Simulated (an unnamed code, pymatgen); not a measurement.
# Powder indexing, worked

The list is the powder pattern of one crystalline phase, taken with X-rays of λ = 1 Å. Its formula is Zn3Pb. Its calculated density is 8.44 g/cm³.

Calculated pattern (pymatgen): kinematic powder X-ray diffraction, neutral independent atoms without anomalous dispersion, Lorentz-polarisation factor of an unpolarised beam without monochromator, isotropic B of 1.01 Å² (Pb) and 1.06 Å² (Zn). Listed are lines of intensity 1 or more between 0° and 50°, the first 20.

| 2θ (°) | I |
| --- | --- |
| 9.984 | 1.3 |
| 17.061 | 42.0 |
| 17.337 | 24.7 |
| 20.045 | 27.5 |
| 24.417 | 100.0 |
| 26.621 | 15.2 |
| 27.803 | 17.2 |
| 30.102 | 6.3 |
| 30.265 | 3.2 |
| 32.952 | 8.6 |
| 33.401 | 5.9 |
| 34.515 | 11.0 |
| 35.088 | 16.6 |
| 36.570 | 1.3 |
| 38.872 | 9.0 |
| 39.262 | 15.3 |
| 40.739 | 2.7 |
| 41.560 | 2.5 |
| 43.211 | 9.6 |
| 43.522 | 2.8 |

Find the lattice, the cell and the symmetry.

The lines index on hexagonal axes, where 1/d² = 4(h² + hk + k²)/(3a²) + l²/c². Least squares over the listed lines gives 4/(3a²) = 0.030288 and 1/c² = 0.057721 Å⁻².

| 2θ (°) | 1/d² obs | hkl | 1/d² calc |
| --- | --- | --- | --- |
| 9.984 | 0.03029 | 100 | 0.03029 |
| 17.061 | 0.08801 | 101 | 0.08801 |
| 17.337 | 0.09086 | 110 | 0.09086 |
| 20.045 | 0.12115 | 200 | 0.12115 |
| 24.417 | 0.17888 | 201 | 0.17887 |
| 26.621 | 0.21202 | 210 | 0.21202 |
| 27.803 | 0.23089 | 002 | 0.23089 |
| 30.102 | 0.26973 | 211 | 0.26974 |
| 30.265 | 0.27259 | 300 | 0.27259 |
| 32.952 | 0.32175 | 112 | 0.32175 |
| 33.401 | 0.33032 | 301 | 0.33032 |
| 34.515 | 0.35204 | 202 | 0.35204 |
| 35.088 | 0.36346 | 220 | 0.36346 |
| 36.570 | 0.39374 | 310 | 0.39375 |
| 38.872 | 0.44290 | 212 | 0.44290 |
| 39.262 | 0.45148 | 311 | 0.45147 |
| 40.739 | 0.48462 | 400 | 0.48461 |
| 41.560 | 0.50348 | 302 | 0.50348 |
| 43.211 | 0.54233 | 401 | 0.54233 |
| 43.522 | 0.54978 | 103 | 0.54978 |

Cell: a = 6.6349 Å, c = 4.1623 Å; volume 158.7 Å³.

In the true structure no condition holds for general hkl: the lattice is primitive. Further conditions: hhl: l=2n (conditions on zones mark glide planes, those on rows screw axes). Absences alone leave P31c, P-31c, P6_3mc, P-62c and P6_3/mmc; intensities must choose among them.

Z = ρV/(1.6605 M) = 8.44 × 158.7/(1.6605 × 403.43) = 2.00, so Z = 2.

The structure behind the pattern is Zn3Pb in P6_3/mmc (no. 194):

```csv
site,atom,x,y,z
2d,Pb,1/3,2/3,3/4
6h,Zn,0.1379,0.2758,1/4
```

The structure is made up (other elements in a known structure type) and was relaxed with DFT (r2SCAN) in that symmetry; it need not be stable.

Measured cost of the runs behind these results (Zn3Pb), all on 4 threads of AMD EPYC 7R13 (Zen 3), shared host:

| program | run | level | atoms | k-mesh | cutoff | wall time |
| --- | --- | --- | --- | --- | --- | --- |
| pymatgen | X-ray powder pattern | – | – | – | – | 1.3 s |
| unnamed code | cell relaxation | r2SCAN | 8 | 5×5×6 | 500 eV | 61 s |

[Logs are printed without paths, hosts, clocks, repeated set-up lines and the standing remarks that a program may print on its own settings, such as how far it seeks lower states.]

[A formula made up here can match a known compound.]
